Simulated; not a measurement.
# Decaying states in the gap of K2CuMoBr3O3

A new crystal, K2CuMoBr3O3: structure, gap and complex bands. It is built by putting Br for F, Cu for Na in the K2NaMoO3F3 structure of space group Fmm2, with the volume rescaled by atomic radii. The parent structure comes from the Materials Project.

Program: an electronic-structure code. Level of theory: PBE DFT, plane waves, PAW files, in the first sound run; inputs show where later runs differ. Results are calculated unless marked as measured.

The structure was built from a prototype and need not be the compound's stable phase.

## 1. The structure

It takes space group Fmm2 (No. 42, orthorhombic). The conventional cell has a = 8.934 Å, b = 9.115 Å, c = 9.226 Å, α = 90.00°, β = 90.00°, γ = 90.00°. Nearest to K lie 6 O at 3.08 to 3.45 Å and 6 Br at 3.17 to 3.26 Å. Cu has 3 Br at 2.40 to 2.41 Å and 3 O at 2.56 Å nearest. Nearest to Mo lie 3 O at 1.89 to 1.95 Å and 3 Br at 2.15 to 2.37 Å. O has 1 Mo at 1.95 Å and 1 Cu at 2.56 Å and 4 K at 3.08 to 3.45 Å nearest. O has 1 Mo at 1.89 Å and 1 Cu at 2.56 Å and 4 K at 3.21 Å nearest. Nearest to Br lie 1 Mo at 2.15 Å and 1 Cu at 2.41 Å and 4 K at 3.17 to 3.26 Å. It derives from K2NaMoO3F3. Br for F, Cu for Na in the K2NaMoO3F3 structure of space group Fmm2. Farther neighbours and most contacts between anions are not listed.

## 2. Cell and atoms at rest

The substituted atoms don't fit the parent's cell, so cell and atoms relax together. A small smearing keeps the run stable in case the gap closes on the way.

The input, input.yaml:

```yaml
crystal:
  lattice:
    - [0.0, 4.5576030615, 4.6130362422]
    - [4.467206915, 0.0, 4.6130362422]
    - [4.467206915, 4.5576030615, 0.0]
  atoms:
    - { symbol: K, position: [0.759338, 0.759338, 0.740662] }
    - { symbol: K, position: [0.259338, 0.259338, 0.240662] }
    - { symbol: Cu, position: [0.503479, 0.503479, 0.496521] }
    - { symbol: Mo, position: [0.02084, 0.02084, 0.97916] }
    - { symbol: O, position: [0.195194, 0.767165, 0.804806] }
    - { symbol: O, position: [0.225464, 0.225464, 0.774536] }
    - { symbol: O, position: [0.767165, 0.195194, 0.232835] }
    - { symbol: Br, position: [0.238223, 0.767282, 0.232718] }
    - { symbol: Br, position: [0.763676, 0.763676, 0.236324] }
    - { symbol: Br, position: [0.767282, 0.238223, 0.761777] }
kpoints:
  mp_grid: { grid: [4, 4, 4] }
scf:
  occupations: { method: gaussian, width: 0.03 }
hamiltonian:
  xc: pbe
output:
  forces: true
  stress: true
relax:
  f_tol: 0.02
  max_steps: 60
  cell: {}
```

Command:

```sh
dft run input.yaml --threads 2 --pin off --max-ram 4096MiB --backend cpu --events-out ev --progress --plain --runs-dir out
```

Numbers of over 12 decimals in the logs are rounded to 6 here.

Output:

```text
Engine: dft, aarch64-unknown-linux-gnu
Pseudopotentials: kind: paw
Pseudopotential: K, paw, valence charge 9, recommended cutoff 420 eV (normal), K.paw
Pseudopotential: Cu, paw, valence charge 19, recommended cutoff 420 eV (normal), Cu.paw
Pseudopotential: Mo, paw, valence charge 14, recommended cutoff 420 eV (normal), Mo.paw
Pseudopotential: O, paw, valence charge 6, recommended cutoff 420 eV (normal), O.paw
Pseudopotential: Br, paw, valence charge 7, recommended cutoff 420 eV (normal), Br.paw
Functional definition: PBE
  parameter kappa = 0.804
  parameter beta = 0.066725
  exchange = pbe_x(kappa = kappa, mu = beta*pi^2/3)
  correlation = pbe_c(beta = beta)
Crystal: 10 atoms, lattice volume = 187.841 Å³
Basis set: ecut = 420 eV, 3699 PW (Γ), exchange–correlation on 90×90×90 points (8 copies of the dense FFT grid, shifted against one another)
Bands: 55, of which v1, the nominal top of the filled ones, is band 45 counted from 1 (44 counted from 0)
Symmetry: 4 space group operations
Space group: Fmm2 (ITA 42), of the structure as read, at distance tolerance 5.7e-5 Å
k-points: 18 of 64 (time reversal used)
Non-local potential: K, projectors of the file, l = 0: 3, l = 1: 2, l = 2: 2
Non-local potential: Cu, projectors of the file, l = 0: 3, l = 1: 2, l = 2: 3, l = 3: 1
Non-local potential: Mo, projectors of the file, l = 0: 3, l = 1: 2, l = 2: 2, l = 3: 1
Non-local potential: O, projectors of the file, l = 0: 2, l = 1: 2, l = 2: 1
Non-local potential: Br, projectors of the file, l = 0: 2, l = 1: 2, l = 2: 2
PAW form: soft (Blöchl's): semilocal exchange-correlation on the pseudo side does not see the compensation charge
PAW one-centre angular grid: K, 110 points (default); XC on 64 Gauss nodes
PAW one-centre angular grid: Cu, 590 points (default); XC on 64 Gauss nodes
PAW one-centre angular grid: Mo, 590 points (default); XC on 64 Gauss nodes
PAW one-centre angular grid: O, 110 points (default); XC on 64 Gauss nodes
PAW one-centre angular grid: Br, 110 points (default); XC on 64 Gauss nodes
Initial density: superposition of atomic densities (neutral atoms: chi_scale 0, normalization atom), corrected by the library's trained network
Initial wavefunctions: pseudopotential atomic-orbital guess
Functional: x = pbe(κ = 0.804, μ = 0.219515), c = pbe(β = 0.066725)
SCF iter   1: F=—  HF=-24708.358540 eV  |F-HF|=—  |Δ(HF+E_count)|=         —  Δρ=7.10e-3  dr2=5.60e-2  ethr=1.77e-3  ⟨swp⟩=9.1  Hψ=4584  notcnv=0  defer=9
preconditioner: auto → Resta (q_TF=auto, 2.413 Å⁻¹)  ε∞=5.0  [insulator: Δε(μ)=0.664 eV  Ē_g=11.300 eV  σ=0.030 eV  W_gap=1.00  n_scr=58 (ndim 8)  ℏωp=22.7 eV  f_vac=0.037  D(μ)=0.00/eV (n_scr^D=0)  ε∞_Penn≈5.0]
SCF iter   2: F=—  HF=-24708.360141 eV  |F-HF|=—  |Δ(HF+E_count)|=   1.60e-3  Δρ=6.08e-3  dr2=4.81e-2  ethr=6.23e-5  ⟨swp⟩=2.2  Hψ=2016  notcnv=0  defer=103
SCF iter   3: F=—  HF=-24708.354686 eV  |F-HF|=—  |Δ(HF+E_count)|=   5.45e-3  Δρ=3.66e-3  dr2=1.91e-2  ethr=5.35e-5  ⟨swp⟩=2.1  Hψ=1761  notcnv=0  defer=103
SCF iter   4: F=—  HF=-24708.352733 eV  |F-HF|=—  |Δ(HF+E_count)|=   1.95e-3  Δρ=1.83e-3  dr2=6.76e-3  ethr=2.12e-5  ⟨swp⟩=2.0  Hψ=1264  notcnv=0  defer=103
SCF iter   5: F=—  HF=-24708.351858 eV  |F-HF|=—  |Δ(HF+E_count)|=   8.76e-4  Δρ=3.75e-4  dr2=4.05e-4  ethr=7.51e-6  ⟨swp⟩=1.8  Hψ=1053  notcnv=0  defer=103
SCF iter   6: F=—  HF=-24708.351918 eV  |F-HF|=—  |Δ(HF+E_count)|=   6.04e-5  Δρ=4.19e-4  dr2=4.56e-4  ethr=4.50e-7  ⟨swp⟩=2.0  Hψ=1320  notcnv=0  defer=103
SCF iter   7: F=—  HF=-24708.351869 eV  |F-HF|=—  |Δ(HF+E_count)|=   4.85e-5  Δρ=1.82e-4  dr2=5.70e-5  ethr=4.50e-7  ⟨swp⟩=2.0  Hψ=1221  notcnv=0  defer=103
SCF iter   8: F=—  HF=-24708.352032 eV  |F-HF|=—  |Δ(HF+E_count)|=   1.62e-4  Δρ=4.46e-5  dr2=4.69e-6  ethr=6.33e-8  ⟨swp⟩=2.0  Hψ=1158  notcnv=0  defer=103
SCF iter   9: F=—  HF=-24708.352034 eV  |F-HF|=—  |Δ(HF+E_count)|=   2.46e-6  Δρ=4.99e-5  dr2=3.33e-6  ethr=5.21e-9  ⟨swp⟩=2.0  Hψ=1679  notcnv=0  defer=103
SCF iter  10: F=-24708.352034 eV  HF=-24708.352034 eV  |F-HF|=5.71e-8  |Δ(HF+E_count)|=   6.58e-9  Δρ=5.06e-6  dr2=5.12e-8  ethr=1.11e-10  ⟨swp⟩=4.1  Hψ=4372  notcnv=0
SCF 1 converged in 10 iterations: F = -24708.352034 eV  dr2 = 5.12e-8
  greatest PAW one-centre occupation: 1.000 electrons in one spin orbital (limit 2), on the Cu atom at site 2 (counted from 0), in its partial waves of l = 0
relax step   1: F+E_penalty+E_count = -24708.35203428 eV  Δ(F+E_penalty+E_count) = +0.000e0 eV  max|allowed force component| = 8.852e0 eV/Å  Δτ_max = 0.0000 Å  P = +14.398 GPa  Ω = 187.841 Å³  (10 SCF iters, dr2 threshold 1.00e-7 eV, accepted)
Crystal: 10 atoms, lattice volume = 200.333 Å³
Basis set: ecut = 420 eV, 3919 PW (Γ), exchange–correlation on 90×90×90 points (8 copies of the dense FFT grid, shifted against one another)
Initial density: handed on by an earlier stage of this run
Initial wavefunctions: those handed on with the density
iter 1 solved again at ethr=4.10e-4 eV; its pass at ethr=3.10e-3 eV (dr2=3.69e-1 eV) is discarded
SCF iter   1: F=—  HF=-24712.625794 eV  |F-HF|=—  |Δ(HF+E_count)|=         —  Δρ=1.35e-2  dr2=3.67e-1  ethr=4.10e-4  ⟨swp⟩=2.6  Hψ=6421  notcnv=0
preconditioner: auto → Resta (q_TF=auto, 2.388 Å⁻¹)  ε∞=4.9  [insulator: Δε(μ)=0.799 eV  Ē_g=11.106 eV  σ=0.030 eV  W_gap=1.00  n_scr=58 (ndim 8)  ℏωp=21.9 eV  f_vac=0.048  D(μ)=0.00/eV (n_scr^D=0)  ε∞_Penn≈4.9]
SCF iter   2: F=—  HF=-24712.556083 eV  |F-HF|=—  |Δ(HF+E_count)|=   6.97e-2  Δρ=7.72e-3  dr2=9.17e-2  ethr=4.07e-4  ⟨swp⟩=2.3  Hψ=1459  notcnv=0
SCF iter   3: F=—  HF=-24712.548930 eV  |F-HF|=—  |Δ(HF+E_count)|=   7.15e-3  Δρ=5.95e-3  dr2=8.71e-2  ethr=1.02e-4  ⟨swp⟩=2.7  Hψ=1835  notcnv=0  defer=18
SCF iter   4: F=—  HF=-24712.537451 eV  |F-HF|=—  |Δ(HF+E_count)|=   1.15e-2  Δρ=1.91e-3  dr2=7.48e-3  ethr=9.67e-5  ⟨swp⟩=2.1  Hψ=1811  notcnv=0  defer=95
SCF iter   5: F=—  HF=-24712.537633 eV  |F-HF|=—  |Δ(HF+E_count)|=   1.82e-4  Δρ=1.98e-3  dr2=6.39e-3  ethr=8.31e-6  ⟨swp⟩=2.0  Hψ=1758  notcnv=0  defer=97
SCF iter   6: F=—  HF=-24712.536851 eV  |F-HF|=—  |Δ(HF+E_count)|=   7.82e-4  Δρ=4.81e-4  dr2=7.30e-4  ethr=7.10e-6  ⟨swp⟩=2.0  Hψ=1097  notcnv=0  defer=97
SCF iter   7: F=—  HF=-24712.537144 eV  |F-HF|=—  |Δ(HF+E_count)|=   2.93e-4  Δρ=4.24e-4  dr2=4.27e-4  ethr=8.11e-7  ⟨swp⟩=2.0  Hψ=1245  notcnv=0  defer=97
SCF iter   8: F=—  HF=-24712.537112 eV  |F-HF|=—  |Δ(HF+E_count)|=   3.28e-5  Δρ=1.29e-4  dr2=3.73e-5  ethr=4.75e-7  ⟨swp⟩=2.1  Hψ=1294  notcnv=0  defer=97
SCF iter   9: F=—  HF=-24712.537137 eV  |F-HF|=—  |Δ(HF+E_count)|=   2.55e-5  Δρ=7.15e-5  dr2=8.44e-6  ethr=4.15e-8  ⟨swp⟩=2.0  Hψ=1284  notcnv=0  defer=97
[...]
relax step  27: F+E_penalty+E_count = -24714.74341083 eV  Δ(F+E_penalty+E_count) = +6.204e-4 eV  max|allowed force component| = 5.849e-2 eV/Å  Δτ_max = 0.0086 Å  P = -0.026 GPa  Ω = 232.343 Å³  energy of the carried Pulay correction = -3.578e-2 eV  (6 SCF iters, dr2 threshold 8.86e-7 eV, accepted)
relax step  28: F+E_penalty+E_count = -24714.74413507 eV  Δ(F+E_penalty+E_count) = -7.242e-4 eV  max|allowed force component| = 3.356e-2 eV/Å  Δτ_max = 0.0062 Å  P = +0.005 GPa  Ω = 232.090 Å³  energy of the carried Pulay correction = -3.519e-2 eV  (6 SCF iters, dr2 threshold 2.14e-7 eV, accepted)
relax step  29: F+E_penalty+E_count = -24714.74429583 eV  Δ(F+E_penalty+E_count) = -1.608e-4 eV  max|allowed force component| = 1.239e-2 eV/Å  Δτ_max = 0.0024 Å  P = -0.002 GPa  Ω = 232.037 Å³  energy of the carried Pulay correction = -3.506e-2 eV  (7 SCF iters, dr2 threshold 7.04e-8 eV, accepted)
relax step  30: F+E_penalty+E_count = -24714.79761012 eV  Δ(F+E_penalty+E_count) = -5.331e-2 eV  max|allowed force component| = 1.863e-2 eV/Å  Δτ_max = 0.0000 Å  P = +0.120 GPa  Ω = 232.037 Å³  stress off target by 3.59e-1 GPa  SCF on the basis re-selected at this cell (its energy is not comparable with the rows above)  (11 SCF iters)
relax step  31: F+E_penalty+E_count = -24714.79858457 eV  Δ(F+E_penalty+E_count) = -9.745e-4 eV  max|allowed force component| = 1.407e-1 eV/Å  Δτ_max = 0.0576 Å  P = -0.014 GPa  Ω = 233.896 Å³  energy of the carried Pulay correction = -2.137e-3 eV  (10 SCF iters, dr2 threshold 3.22e-7 eV, accepted)
relax step  32: F+E_penalty+E_count = -24714.79661863 eV  Δ(F+E_penalty+E_count) = +1.966e-3 eV  max|allowed force component| = 2.597e-1 eV/Å  Δτ_max = 0.0219 Å  P = +0.245 GPa  Ω = 234.161 Å³  energy of the carried Pulay correction = -2.501e-3 eV  (8 SCF iters, dr2 threshold 1.00e-6 eV, rejected (line search))
relax step  33: F+E_penalty+E_count = -24714.79943111 eV  Δ(F+E_penalty+E_count) = -8.465e-4 eV  max|allowed force component| = 1.571e-2 eV/Å  Δτ_max = 0.0119 Å  P = +0.007 GPa  Ω = 234.230 Å³  energy of the carried Pulay correction = -2.531e-3 eV  (14 SCF iters, accepted)
relax step  34: F+E_penalty+E_count = -24714.80214188 eV  Δ(F+E_penalty+E_count) = -2.711e-3 eV  max|allowed force component| = 1.516e-2 eV/Å  Δτ_max = 0.0000 Å  P = +0.013 GPa  Ω = 234.230 Å³  stress off target by 6.95e-2 GPa  SCF on the basis re-selected at this cell (its energy is not comparable with the rows above)  (8 SCF iters)
relax step  35: F+E_penalty+E_count = -24714.80203613 eV  Δ(F+E_penalty+E_count) = +1.058e-4 eV  max|allowed force component| = 1.350e-2 eV/Å  Δτ_max = 0.0073 Å  P = +0.025 GPa  Ω = 234.562 Å³  energy of the carried Pulay correction = -3.761e-4 eV  (10 SCF iters, dr2 threshold 1.21e-8 eV, accepted)
iter 1 solved again at ethr=2.69e-7 eV; its pass at ethr=3.10e-3 eV (dr2=2.42e-4 eV) is discarded
SCF iter   1: F=—  HF=-24714.802349 eV  |F-HF|=—  |Δ(HF+E_count)|=         —  Δρ=4.88e-5  dr2=1.55e-7  ethr=2.69e-7  ⟨swp⟩=3.9  Hψ=7534  notcnv=0
eigensolver tolerance schedule: the retry pair's looser diagonalisation over-reported the residual by 1561.52 of it (diagonalisation noise at 0.16 of the residual, at the tolerance the schedule requests for it); recorded, not acted on — ethr = c·dr2/N_el stays at c = 1.0e-1
preconditioner: auto → Resta (q_TF=auto, 2.326 Å⁻¹)  ε∞=4.5  [insulator: Δε(μ)=0.627 eV  Ē_g=10.914 eV  σ=0.030 eV  W_gap=1.00  n_scr=46 (ndim 8)  ℏωp=20.3 eV  f_vac=0.091  D(μ)=0.00/eV (n_scr^D=0)  ε∞_Penn≈4.5]
SCF iter   2: F=—  HF=-24714.802442 eV  |F-HF|=—  |Δ(HF+E_count)|=   9.32e-5  Δρ=2.46e-5  dr2=5.30e-8  ethr=1.72e-10  ⟨swp⟩=3.3  Hψ=2117  notcnv=0
SCF iter   3: F=—  HF=-24714.802491 eV  |F-HF|=—  |Δ(HF+E_count)|=   4.89e-5  Δρ=8.47e-6  dr2=6.53e-8  ethr=5.89e-11  ⟨swp⟩=2.0  Hψ=1620  notcnv=0
SCF iter   4: F=—  HF=-24714.802495 eV  |F-HF|=—  |Δ(HF+E_count)|=   4.40e-6  Δρ=2.59e-6  dr2=1.14e-8  ethr=5.89e-11  ⟨swp⟩=2.0  Hψ=1400  notcnv=0
SCF iter   5: F=—  HF=-24714.802495 eV  |F-HF|=—  |Δ(HF+E_count)|=   3.40e-8  Δρ=6.02e-7  dr2=3.15e-10  ethr=1.26e-11  ⟨swp⟩=2.0  Hψ=1094  notcnv=0
SCF iter   6: F=-24714.802495 eV  HF=-24714.802495 eV  |F-HF|=5.17e-10  |Δ(HF+E_count)|=   1.30e-8  Δρ=1.96e-7  dr2=5.62e-11  ethr=1.00e-12  ⟨swp⟩=5.0  Hψ=3380  notcnv=0
SCF 36 converged in 6 iterations: F = -24714.802495 eV  dr2 = 5.62e-11
relax step  36: F+E_penalty+E_count = -24714.80249533 eV  Δ(F+E_penalty+E_count) = -4.592e-4 eV  max|allowed force component| = 1.357e-2 eV/Å  Δτ_max = 0.0000 Å  P = +0.025 GPa  Ω = 234.562 Å³  stress off target by 3.72e-2 GPa  SCF on the basis re-selected at this cell (its energy is not comparable with the rows above)  (6 SCF iters)
basis re-selected at this cell: Δ(F+E_penalty+E_count) = -4.592e-4 eV, ΔP = +0.000 GPa vs the last step (what re-selecting the basis moved, of the pressure what is left beyond the Pulay correction that the steps carried, after the strain that the cell walked since its last selection, with what the two solves' SCF thresholds leave and, on support functions, any second-order correction that the steps lacked; it is no m [...]
SCF converged after 6 iterations
Free energy (F): -24714.802495 eV
Harris-Foulkes:  -24714.802495 eV  (|F-HF|=5.17e-10)
Internal energy: -24714.802495 eV  (E = F + TS)
E sigma→0 (E₀):  -24714.802495 eV
Fermi energy:    5.613541 eV
--- Per-component energies (eV) ---
  E_band       = -1145.076553
  E_kinetic    = 2164.882454
  E_local      = -11944.384832  (includes V_loc(G=0)·N_el)
  E_nonlocal   = 922.693460
  E_hartree    = 4891.057846
  E_xc         = -1553.091861
  E_vxc        = -1260.238861  (∫ρ·V_xc dr)
  E_paw        = -13649.337050  (= ΣΔE_a)
  E_vpaw       = -810.152630  (= ΣTr[D̂ρ^β])
  E_aug_tail   = 0.007611  (compensation charges beyond the density's cutoff)
  E_ewald      = -5546.630123
  E_smearing   = -0.000000  (= −TS)
  E_closure    = -0.000000  (closes the sum)
  Σ components = -24714.802495   (vs F -24714.802495, Δ=0.00e0)
--- Forces (eV/Å), atoms counted from 1 ---
  atom   1  K      0.00000000     0.00000000     0.00000954
  atom   2  K      0.00000000     0.00000000     0.00000954
  atom   3  Cu     0.00000000    -0.00000000     0.00270938
  atom   4  Mo     0.00000000     0.00000000    -0.01183345
  atom   5  O     -0.00071600     0.00000000    -0.00266840
  atom   6  O      0.00000000     0.00000000     0.01356718
  atom   7  O      0.00071600    -0.00000000    -0.00266840
  atom   8  Br     0.00000000     0.00357135    -0.00221193
  atom   9  Br     0.00000000     0.00000000     0.00529782
  atom  10  Br     0.00000000    -0.00357135    -0.00221193
  max |Σ_I F_I| component: 6.51e-7 eV/Å
--- Stress (GPa, compression-positive) ---
        0.025373      -0.000000      -0.000000
       -0.000000       0.011760      -0.000000
       -0.000000      -0.000000       0.037204
  P = ⅓ Tr σ = 0.0248 GPa (0.248 kbar)
--- Relaxed structure (32 steps of the walk, 29 accepted, 4 SCFs on fresh bases) ---
  F+E_penalty+E_count = -24714.80249533 eV   max|allowed force component| = 1.357e-2 eV/Å   (the final SCF, on the basis selected at the relaxed cell)
  cell:  # Å, volume = 234.5617 Å³
    - [0.0, 5.524715, 5.884144]
    - [3.607730, 0.0, 5.884144]
    - [3.607730, 5.524715, 0.0]
  atoms:
    - { symbol: K, position: [0.771091, 0.771091, 0.728909] }
    - { symbol: K, position: [0.271091, 0.271091, 0.228909] }
    - { symbol: Cu, position: [0.508466, 0.508466, 0.491534] }
    - { symbol: Mo, position: [0.035426, 0.035426, 0.964574] }
    - { symbol: O, position: [0.216851, 0.745904, 0.783149] }
    - { symbol: O, position: [0.181742, 0.181742, 0.818258] }
    - { symbol: O, position: [0.745904, 0.216851, 0.254096] }
    - { symbol: Br, position: [0.256363, 0.778489, 0.221511] }
    - { symbol: Br, position: [0.734577, 0.734577, 0.265423] }
    - { symbol: Br, position: [0.778489, 0.256363, 0.743637] }
```

Wall time 5.2 min (2 threads of Arm Neoverse V2, shared host); peak memory 0.6 GiB; 10 min of CPU time.

Step by step (22 of 36):

```
step  energy less that of the first step (eV)  largest force component (eV/Å)  pressure (GPa)  volume (Å³)
   1                                   0.0000                          8.8517           14.40       187.84
   3                                  -4.4269                          4.7578           10.35       205.36
   4                                  -5.1762                          0.9062            1.63       214.53
   6                                  -5.4386                          0.1179            0.20       226.46
   8                                  -5.4910                          0.2962           -1.06       234.08
   9                                  -5.5306                          0.3138           -0.69       230.42
  11                                  -5.6775                          0.6646            1.81       209.46
  13                                  -5.7774                          0.2898           -0.10       211.61
  14                                  -5.8136                          0.3601            0.00       211.58
  16                                  -5.7983                          0.4189           -0.57       213.43
  18                                  -5.8270                          0.0455            0.03       211.27
  19                                  -5.8270                          0.0148            0.00       211.42
  21                                  -6.3664                          0.1801            0.88       224.20
  23                                  -6.3898                          0.0235            0.02       231.64
  24                                  -6.3893                          0.0350           -0.06       232.11
  26                                  -6.3920                          0.1191           -0.01       231.92
  28                                  -6.3921                          0.0336            0.01       232.09
  29                                  -6.3923                          0.0124            0.00       232.04
  31                                  -6.4466                          0.1407           -0.01       233.90
  33                                  -6.4474                          0.0157            0.01       234.23
 34*                                  -6.4501                          0.0152            0.01       234.23
 36*                                  -6.4505                          0.0136            0.02       234.56
```

Relaxation steps marked * repeat the geometry before them on a plane-wave basis chosen anew for their cell, so energy and pressure can jump there. Other such steps can lie between the rows shown. Relaxation steps 12, 16, 32 were tried and not accepted.

Forces are held to the 4 operations that the run works with; a distortion that breaks them can't arise in this run.

```
     cell as run  before  after   change
           a (Å)   6.485  8.071  +24.5 %
           b (Å)   6.422  6.902   +7.5 %
           c (Å)   6.382  6.598   +3.4 %
           α (°)   60.86  73.39  +20.6 %
           β (°)   59.87  55.03   -8.1 %
           γ (°)   59.27  51.57  -13.0 %
volume (Å³/atom)   18.78  23.46  +24.9 %
```

The atoms that moved most (Å, as changes of fractional coordinates times the final cell):

```
atom      dx      dy      dz  length
  O6   0.000   0.000  -0.515   0.515
 Br9   0.000   0.000  -0.342   0.342
Br10   0.000  -0.038   0.173   0.177
 Br8   0.000   0.038   0.173   0.177
 Mo4   0.000   0.000   0.172   0.172
  O7   0.155   0.000   0.002   0.155
  O5  -0.155   0.000   0.002   0.155
  K1   0.000   0.000   0.138   0.138
```

The relaxed structure:

```cif
data_structure
_symmetry_space_group_name_H-M 'P 1'
_symmetry_Int_Tables_number 1
_cell_length_a 8.0713
_cell_length_b 6.9021
_cell_length_c 6.5983
_cell_angle_alpha 73.394
_cell_angle_beta 55.032
_cell_angle_gamma 51.574
_cell_volume 234.56
loop_
_atom_site_label
_atom_site_type_symbol
_atom_site_fract_x
_atom_site_fract_y
_atom_site_fract_z
_atom_site_occupancy
K1 K 0.77109 0.77109 0.72891 1
K2 K 0.27109 0.27109 0.22891 1
Cu3 Cu 0.50847 0.50847 0.49153 1
Mo4 Mo 0.03543 0.03543 0.96457 1
O5 O 0.21685 0.74590 0.78315 1
O6 O 0.18174 0.18174 0.81826 1
O7 O 0.74590 0.21685 0.25410 1
Br8 Br 0.25636 0.77849 0.22151 1
Br9 Br 0.73458 0.73458 0.26542 1
Br10 Br 0.77849 0.25636 0.74364 1
```

This step gave:

```
free energy  : -24714.8025 eV
Fermi energy : 5.614 eV
pressure     : 0.02478 GPa
```

The largest force component on a free atom ends at 0.014 eV/Å.

(Continued in part 2 of 3.)

[Logs are printed without paths, hosts, clocks, repeated set-up lines and the standing remarks that a program may print on its own settings, such as how far it seeks lower states.]

[Hosts, paths, dates, database ids (printed as entryN), source tags and the programs' standing remarks are cut or masked in the printed files.]

[New means built here by substitution; the compound itself may be known and measured.]
